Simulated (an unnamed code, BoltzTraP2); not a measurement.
# Strain and the band edges of BaCaS2 (invented, alpha-NaFeO2 type)

What does a small strain do to the gap and valleys of BaCaS2 (invented, alpha-NaFeO2 type)? The cell was relaxed beforehand at this level; its volume lies 2.2 % over that of the starting entry.

Main program and level: unnamed code; DFT PBE, scalar-relativistic, plane waves, PAW.

### Step 1. The starting structure

The structure is trigonal, space group R-3m (No. 166). Conventional cell: a = 4.285 Å, b = 4.285 Å, c = 21.126 Å, α = 90.00°, β = 90.00°, γ = 120.00°. Nearest to Ca lie 6 S at 2.93 Å. Nearest to Ba lie 6 S at 3.15 Å. S has 3 Ca at 2.93 Å and 3 Ba at 3.15 Å nearest. Farther neighbours and most contacts between anions are not listed.

### Step 2. Tight relaxation

The runs that follow take small differences, which need a base closer to rest than an ordinary relaxation gives.

File input.yaml:

```yaml
crystal:
  lattice:
    - [2.1423466799, 1.2368846009, 7.0421471773]
    - [-2.1423466799, 1.2368846009, 7.0421471773]
    - [0.0, -2.4737686961, 7.0421472661]
  atoms:
    - { symbol: Ca, position: [1.0, 0.0, 0.0] }
    - { symbol: Ba, position: [0.5, 0.5, 0.5] }
    - { symbol: S, position: [0.2588563201, 0.2588563201, 0.2588563201] }
    - { symbol: S, position: [0.7411436799, 0.7411436799, 0.7411436799] }
kpoints:
  mp_grid: { grid: [9, 9, 9] }
hamiltonian:
  xc: pbe
scf:
  occupations: { method: fixed }
output:
  forces: true
  stress: true
  eigenvalues: true
relax:
  adjacent_minimum: "off"
  f_tol: 0.001
  max_steps: 60
  cell: { stress_tol: 0.01 }
```

Command:

```
$ dft run input.yaml --threads 2 --pin off --max-ram 5120MiB --backend cpu --events-out ev --progress --plain --runs-dir out
```

Numbers of over 12 decimals in the logs are rounded to 6 here.

What it wrote:

```text
[...]
cell:  # Å, volume = 111.9960 Å³
    - [2.142557, 1.237006, 7.042827]
    - [-2.142557, 1.237006, 7.042827]
    - [0, -2.474012, 7.042827]
  atoms:
    - { symbol: Ca, position: [1.0, -5.551115123125783e-17, 5.551115123125783e-17] }
    - { symbol: Ba, position: [0.500000, 0.500000, 0.5] }
    - { symbol: S, position: [0.258821, 0.258821, 0.258821] }
    - { symbol: S, position: [0.741179, 0.741179, 0.741179] }
[key lines of the parts left out:]
SCF converged after 7 iterations
Free energy (F): -9578.936924 eV
Fermi energy:    5.886660 eV
P = ⅓ Tr σ = 0.0010 GPa (0.010 kbar)
```

Wall time 23 s (2 threads of Arm Neoverse V2, shared host); peak memory 0.49 GiB.

Little changed from the start: no atom moved by 0.005 Å and no cell edge by 0.1 %.

This step gave:

```
free energy                         : -9578.9369 eV
pressure                            : 9.75e-4 GPa
energy per atom                     : -2394.7342 eV
volume per atom                     : 28.00 Å³
VBM k                               : 0, 0, 0
CBM k                               : 0.1111, -0.4444, -0.4444
gap on the ground-state mesh        : 2.171 eV
direct gap on the ground-state mesh : 2.596 eV
```

### Step 3. Effective masses

Central differences along 13 directions give the curvature at each extremum. Two step lengths are used, which the caption names.

File input.yaml:

```yaml
crystal:
  lattice:
    - [2.1425572819, 1.237006192, 7.0428267119]
    - [-2.1425572819, 1.237006192, 7.0428267119]
    - [0.0, -2.4740118784, 7.0428268008]
  atoms:
    - { symbol: Ca, position: [1.0, 0.0, 0.0] }
    - { symbol: Ba, position: [0.5, 0.5, 0.5] }
    - { symbol: S, position: [0.2588210962, 0.2588210962, 0.2588210962] }
    - { symbol: S, position: [0.7411789038, 0.7411789038, 0.7411789038] }
kpoints:
  mp_grid: { grid: [9, 9, 9] }
hamiltonian:
  xc: pbe
scf:
  occupations: { method: gaussian, width: 0.01 }
  n_extra_bands: 10
output:
  eigenvalues: true
  eigenstates:
    kpoints:
      - [0.0, -0.5, -0.5]
      - [0.002727989, -0.502727989, -0.5]
      - [0.001575005, -0.498424995, -0.50315001]
      - [0.008967205, -0.491032795, -0.491032794]
      - [0.003042676, -0.500815282, -0.502227393]
      - [0.000815282, -0.503042676, -0.497772607]
      - [0.008269751, -0.495588207, -0.493659228]
      - [-0.004411793, -0.508269751, -0.506340772]
      [... 151 more points cut here ...]
checkpoint:
  read: start.run
  write: ck
  compress: false
  write_wavefunctions: false
  write_every: 100000
```

What it wrote:

```text
Warning: checkpoint.read: basis.xc_grid differs: saved 2, current 1 (points along each axis for each point of the dense box; where the key is left out runs that use forces, runs that use the stress, dielectric runs by a finite field, finite-displacement phonons, runs of phonons.displacement_patterns under a GGA or a meta-GGA, phonons by method: dfpt, dielectric runs by the response, runs on support functions, runs on [...]
[...]
--- Band table (eV; the first three rows and the last of 85) ---
  k-point 0: bands = [... 12 lower, 4.7829, 5.8074, 5.8074, 5.8867, 9.4082, 9.7541, 9.8783, 9.8783, ... 6 higher]
  k-point 1: bands = [... 12 lower, 4.8020, 5.3805, 5.7198, 5.7539, 9.6270, 9.7596, 10.1005, 10.1335, ... 6 higher]
  k-point 2: bands = [... 12 lower, 4.8211, 4.8392, 5.4738, 5.5333, 9.3603, 10.2291, 10.5440, 10.7815, ... 6 higher]
  k-point 84: bands = [... 12 lower, 5.0633, 5.2471, 5.3613, 5.3617, 9.4601, 9.9005, 10.5865, 10.7469, ... 6 higher]
[key lines of the parts left out:]
SCF converged after 3 iterations
Free energy (F): -9578.936966 eV
Fermi energy:    6.972135 eV
```

Elapsed: 14 s, on 2 threads; peak memory 0.49 GiB; 28 s of CPU time.

Numbers from this step:

```
free energy                     : -9578.9370 eV
gap                             : 2.134 eV
least direct gap at the extrema : 2.568 eV
```

Principal masses from central differences at 0.008 and 0.03 1/Å; none where several bands meet, where no mass tensor could be fitted or where the gap at the point is too small for a parabola. Band extrema:

| band | point | k1 | k2 | k3 | valleys in the zone | degeneracy | E - E_VBM (eV) | direct gap there (eV) | m1 (m_e) | m2 (m_e) | m3 (m_e) | DOS mass of one valley (m_e) | conductivity mass (m_e) | non-parabolicity (1/eV) |
| --- | --- | --- | --- | --- | --- | --- | --- | --- | --- | --- | --- | --- | --- | --- |
| conduction | F | 0 | -0.5 | -0.5 | 3 | 1 | 2.134 | 2.568 | 0.329 | 0.333 | 1.35 | 0.529 | 0.442 | - |
| valence | Γ | 0 | 0 | 0 | 1 | 1 | 0 | 3.522 | 0.316 | 0.79 | 0.79 | 0.582 | 0.526 | - |
| valence | F | 0 | -0.5 | -0.5 | 3 | 1 | -0.4347 | 2.568 | - | - | - | - | - | - |

The refined gap is 2.134 eV, 37 meV under the value on the ground-state mesh, which misses an extremum. Spin–orbit coupling is left out, and with these heavy atoms it can move the edges and change the masses.

### Step 4. Strained cell: uniform, +0.5 %

Uniform scaling of the cell gives the volume potentials and the stiffness against it.

The cell differs from the one that the last finished run ended in (a 7.465 → 7.502 Å, b 7.465 → 7.502 Å, c 7.465 → 7.502 Å).

File input.yaml:

```yaml
crystal:
  lattice:
    - [2.1532700683, 1.243191223, 7.0780408455]
    - [-2.1532700683, 1.243191223, 7.0780408455]
    - [0.0, -2.4863819378, 7.0780409348]
  atoms:
    - { symbol: Ca, position: [1.0, 0.0, 0.0] }
    - { symbol: Ba, position: [0.5, 0.5, 0.5] }
    - { symbol: S, position: [0.2588210962, 0.2588210962, 0.2588210962] }
    - { symbol: S, position: [0.7411789038, 0.7411789038, 0.7411789038] }
kpoints:
  mp_grid: { grid: [6, 6, 6] }
hamiltonian:
  xc: pbe
scf:
  occupations: { method: gaussian, width: 0.01 }
  n_extra_bands: 7
output:
  forces: true
  stress: true
  eigenvalues: true
  eigenstates:
    kpoints: [[0.0, 0.5, 0.5], [0.5, 0.0, 0.5], [0.5, 0.5, 0.0], [0.0, 0.0, 0.0]]
  write_potential: true
  volumetric_format: npy
relax:
  adjacent_minimum: "off"
  f_tol: 0.002
  max_steps: 30
```

What it wrote:

```text
[...]
--- Relaxed structure (3 steps of the walk, 3 accepted, 0 SCFs on fresh bases) ---
  F+E_penalty+E_count = -9578.93299768 eV   max|allowed force component| = 6.623e-5 eV/Å
  atoms:
    - { symbol: Ca, position: [1.0, -5.551115123125783e-17, 5.551115123125783e-17] }
    - { symbol: Ba, position: [0.5, 0.5, 0.5] }
    - { symbol: S, position: [0.258705, 0.258705, 0.258705] }
    - { symbol: S, position: [0.741295, 0.741295, 0.741295] }
[key lines of the parts left out:]
SCF converged after 4 iterations
Free energy (F): -9578.932998 eV
Fermi energy:    6.819469 eV
P = ⅓ Tr σ = -0.6924 GPa (-6.924 kbar)
```

Wall time 7.5 s (2 threads); peak memory 0.41 GiB.

No atom moved by 0.005 Å in the relaxation.

From the run's Fermi level; bands 1 to 16 are filled. Levels at the listed points:

| k1 | k2 | k3 | band 14 (eV) | band 15 (eV) | band 16 (eV) | band 17 (eV) | band 18 (eV) | band 19 (eV) |
| --- | --- | --- | --- | --- | --- | --- | --- | --- |
| 0 | 0.5 | 0.5 | -2.131 | -1.627 | -1.514 | 1.082 | 4.278 | 4.306 |
| 0.5 | 0 | 0.5 | -2.131 | -1.627 | -1.514 | 1.082 | 4.278 | 4.306 |
| 0.5 | 0.5 | 0 | -2.131 | -1.627 | -1.514 | 1.082 | 4.278 | 4.306 |
| 0 | 0 | 0 | -1.157 | -1.157 | -1.082 | 2.383 | 2.774 | 2.909 |

The pressure is -0.69 GPa.

### Step 5. Strained cell: uniform, -0.5 %

The opposite sign, so that central differences cancel the even orders.

The cell differs from the one that the last finished run ended in (a 7.502 → 7.427 Å, b 7.502 → 7.427 Å, c 7.502 → 7.427 Å).

Edit input.yaml of step 4 so:

```diff
@@ -2,5 +2,5 @@
   lattice:
-    - [2.1532700683, 1.243191223, 7.0780408455]
-    - [-2.1532700683, 1.243191223, 7.0780408455]
-    - [0.0, -2.4863819378, 7.0780409348]
+    - [2.1318444955, 1.2308211611, 7.0076125784]
+    - [-2.1318444955, 1.2308211611, 7.0076125784]
+    - [0.0, -2.461641819, 7.0076126668]
   atoms:
```

What it wrote:

```text
[...]
Crystal: 4 atoms, lattice volume = 110.324 Å³
Basis set: ecut = 420 eV, 2135 PW (Γ), FFT grids on a1−a2, a2, −a2+a3, exchange–correlation on 60×100×60 points (8 copies of the dense FFT grid, shifted against one another)
Bands: 23, of which v1, the nominal top of the filled ones, is band 16 counted from 1 (15 counted from 0)
Symmetry: 12 space group operations
[...]
--- Relaxed structure (3 steps of the walk, 2 accepted, 0 SCFs on fresh bases) ---
  F+E_penalty+E_count = -9578.93282883 eV   max|allowed force component| = 5.505e-5 eV/Å
  atoms:
    - { symbol: Ca, position: [1.000000, 0.0, 0.0] }
    - { symbol: Ba, position: [0.5, 0.5, 0.5] }
    - { symbol: S, position: [0.258941, 0.258941, 0.258941] }
    - { symbol: S, position: [0.741059, 0.741059, 0.741059] }
[key lines of the parts left out:]
SCF converged after 4 iterations
Free energy (F): -9578.932829 eV
Fermi energy:    7.090484 eV
P = ⅓ Tr σ = 0.7463 GPa (7.463 kbar)
```

Run time: 7.4 s. Hardware: 2 threads; peak memory 0.41 GiB.

Hardly anything moved in the relaxation; the energy changed by under 0.2 meV an atom.

From the run's Fermi level; bands 1 to 16 are filled. Levels at the listed points:

| k1 | k2 | k3 | band 14 (eV) | band 15 (eV) | band 16 (eV) | band 17 (eV) | band 18 (eV) | band 19 (eV) |
| --- | --- | --- | --- | --- | --- | --- | --- | --- |
| 0 | 0.5 | 0.5 | -2.159 | -1.611 | -1.488 | 1.051 | 4.402 | 4.411 |
| 0.5 | 0 | 0.5 | -2.159 | -1.611 | -1.488 | 1.051 | 4.402 | 4.411 |
| 0.5 | 0.5 | 0 | -2.159 | -1.611 | -1.488 | 1.051 | 4.402 | 4.411 |
| 0 | 0 | 0 | -1.134 | -1.134 | -1.051 | 2.521 | 2.833 | 2.939 |

The pressure is 0.75 GPa.

### Step 6. Strained cell: along x, +0.5 %

A stretch along x gives the potentials and stresses for that axis.

The cell differs from the one that the last finished run ended in (a 7.427 → 7.468 Å, b 7.427 → 7.468 Å, c 7.427 → 7.465 Å).

Edit input.yaml of step 5 so:

```diff
@@ -2,5 +2,5 @@
   lattice:
-    - [2.1318444955, 1.2308211611, 7.0076125784]
-    - [-2.1318444955, 1.2308211611, 7.0076125784]
-    - [0.0, -2.461641819, 7.0076126668]
+    - [2.1532700683, 1.237006192, 7.0428267119]
+    - [-2.1532700683, 1.237006192, 7.0428267119]
+    - [0.0, -2.4740118784, 7.0428268008]
   atoms:
```

What it wrote:

```text
[...]
Crystal: 4 atoms, lattice volume = 112.556 Å³
Basis set: ecut = 420 eV, 2167 PW (Γ), FFT grids on a1−a2, a2, −a2+a3, exchange–correlation on 60×100×60 points (8 copies of the dense FFT grid, shifted against one another)
Bands: 23, of which v1, the nominal top of the filled ones, is band 16 counted from 1 (15 counted from 0)
Symmetry: 4 space group operations
[...]
--- Relaxed structure (3 steps of the walk, 3 accepted, 0 SCFs on fresh bases) ---
  F+E_penalty+E_count = -9578.93598751 eV   max|allowed force component| = 3.942e-4 eV/Å
  atoms:
    - { symbol: Ca, position: [1.000000, -1.1102230246251565e-16, 0.0] }
    - { symbol: Ba, position: [0.500000, 0.500000, 0.500000] }
    - { symbol: S, position: [0.258501, 0.258501, 0.259376] }
    - { symbol: S, position: [0.741499, 0.741499, 0.740624] }
[key lines of the parts left out:]
SCF converged after 4 iterations
Free energy (F): -9578.935988 eV
Fermi energy:    6.911748 eV
P = ⅓ Tr σ = -0.2303 GPa (-2.303 kbar)
```

The job ended after 14 s (2 threads; peak memory 0.47 GiB).

Hardly anything moved in the relaxation; the energy changed by under 0.2 meV an atom.

From the run's Fermi level; bands 1 to 16 are filled. Levels at the listed points:

| k1 | k2 | k3 | band 14 (eV) | band 15 (eV) | band 16 (eV) | band 17 (eV) | band 18 (eV) | band 19 (eV) |
| --- | --- | --- | --- | --- | --- | --- | --- | --- |
| 0 | 0.5 | 0.5 | -2.14 | -1.623 | -1.506 | 1.07 | 4.313 | 4.338 |
| 0.5 | 0 | 0.5 | -2.14 | -1.623 | -1.506 | 1.07 | 4.313 | 4.338 |
| 0.5 | 0.5 | 0 | -2.158 | -1.641 | -1.504 | 1.07 | 4.315 | 4.334 |
| 0 | 0 | 0 | -1.163 | -1.15 | -1.07 | 2.436 | 2.792 | 2.89 |

### Step 7. Strained cell: along x, -0.5 %

The same strain reversed: the difference of the two runs gives the linear term.

The cell differs from the one that the last finished run ended in (γ 33.5 → 33.2°; other edges change by under 0.2 %).

Edit input.yaml of step 6 so:

```diff
@@ -2,4 +2,4 @@
   lattice:
-    - [2.1532700683, 1.237006192, 7.0428267119]
-    - [-2.1532700683, 1.237006192, 7.0428267119]
+    - [2.1318444955, 1.237006192, 7.0428267119]
+    - [-2.1318444955, 1.237006192, 7.0428267119]
     - [0.0, -2.4740118784, 7.0428268008]
```

What it wrote:

```text
[...]
Crystal: 4 atoms, lattice volume = 111.436 Å³
Basis set: ecut = 420 eV, 2143 PW (Γ), FFT grids on a1−a2, a2, −a2+a3, exchange–correlation on 60×100×60 points (8 copies of the dense FFT grid, shifted against one another)
Bands: 23, of which v1, the nominal top of the filled ones, is band 16 counted from 1 (15 counted from 0)
Symmetry: 4 space group operations
[...]
--- Relaxed structure (3 steps of the walk, 3 accepted, 0 SCFs on fresh bases) ---
  F+E_penalty+E_count = -9578.93595222 eV   max|allowed force component| = 5.893e-5 eV/Å
  atoms:
    - { symbol: Ca, position: [1.000000, 0.0, 0.0] }
    - { symbol: Ba, position: [0.500000, 0.500000, 0.500000] }
    - { symbol: S, position: [0.259132, 0.259132, 0.258293] }
    - { symbol: S, position: [0.740868, 0.740868, 0.741707] }
[key lines of the parts left out:]
SCF converged after 4 iterations
Free energy (F): -9578.935952 eV
Fermi energy:    6.995889 eV
P = ⅓ Tr σ = 0.2415 GPa (2.415 kbar)
```

Run time: 14 s. Hardware: 2 threads; peak memory 0.47 GiB; 28 s of CPU time.

No atom moved by 0.005 Å in the relaxation.

From the run's Fermi level; bands 1 to 16 are filled. Levels at the listed points:

| k1 | k2 | k3 | band 14 (eV) | band 15 (eV) | band 16 (eV) | band 17 (eV) | band 18 (eV) | band 19 (eV) |
| --- | --- | --- | --- | --- | --- | --- | --- | --- |
| 0 | 0.5 | 0.5 | -2.149 | -1.615 | -1.497 | 1.063 | 4.366 | 4.378 |
| 0.5 | 0 | 0.5 | -2.149 | -1.615 | -1.497 | 1.063 | 4.366 | 4.378 |
| 0.5 | 0.5 | 0 | -2.131 | -1.597 | -1.498 | 1.064 | 4.364 | 4.382 |
| 0 | 0 | 0 | -1.142 | -1.129 | -1.063 | 2.469 | 2.811 | 2.918 |

[end of part 1 of 2]

[Launcher and loader lines and one remark on files are left out of these logs.]

[Logs are printed without paths, hosts, clocks, repeated set-up lines and the standing remarks that a program may print on its own settings, such as how far it seeks lower states.]

[Hosts, paths, dates, database ids (printed as entryN), source tags and the programs' standing remarks are cut or masked in the printed files.]
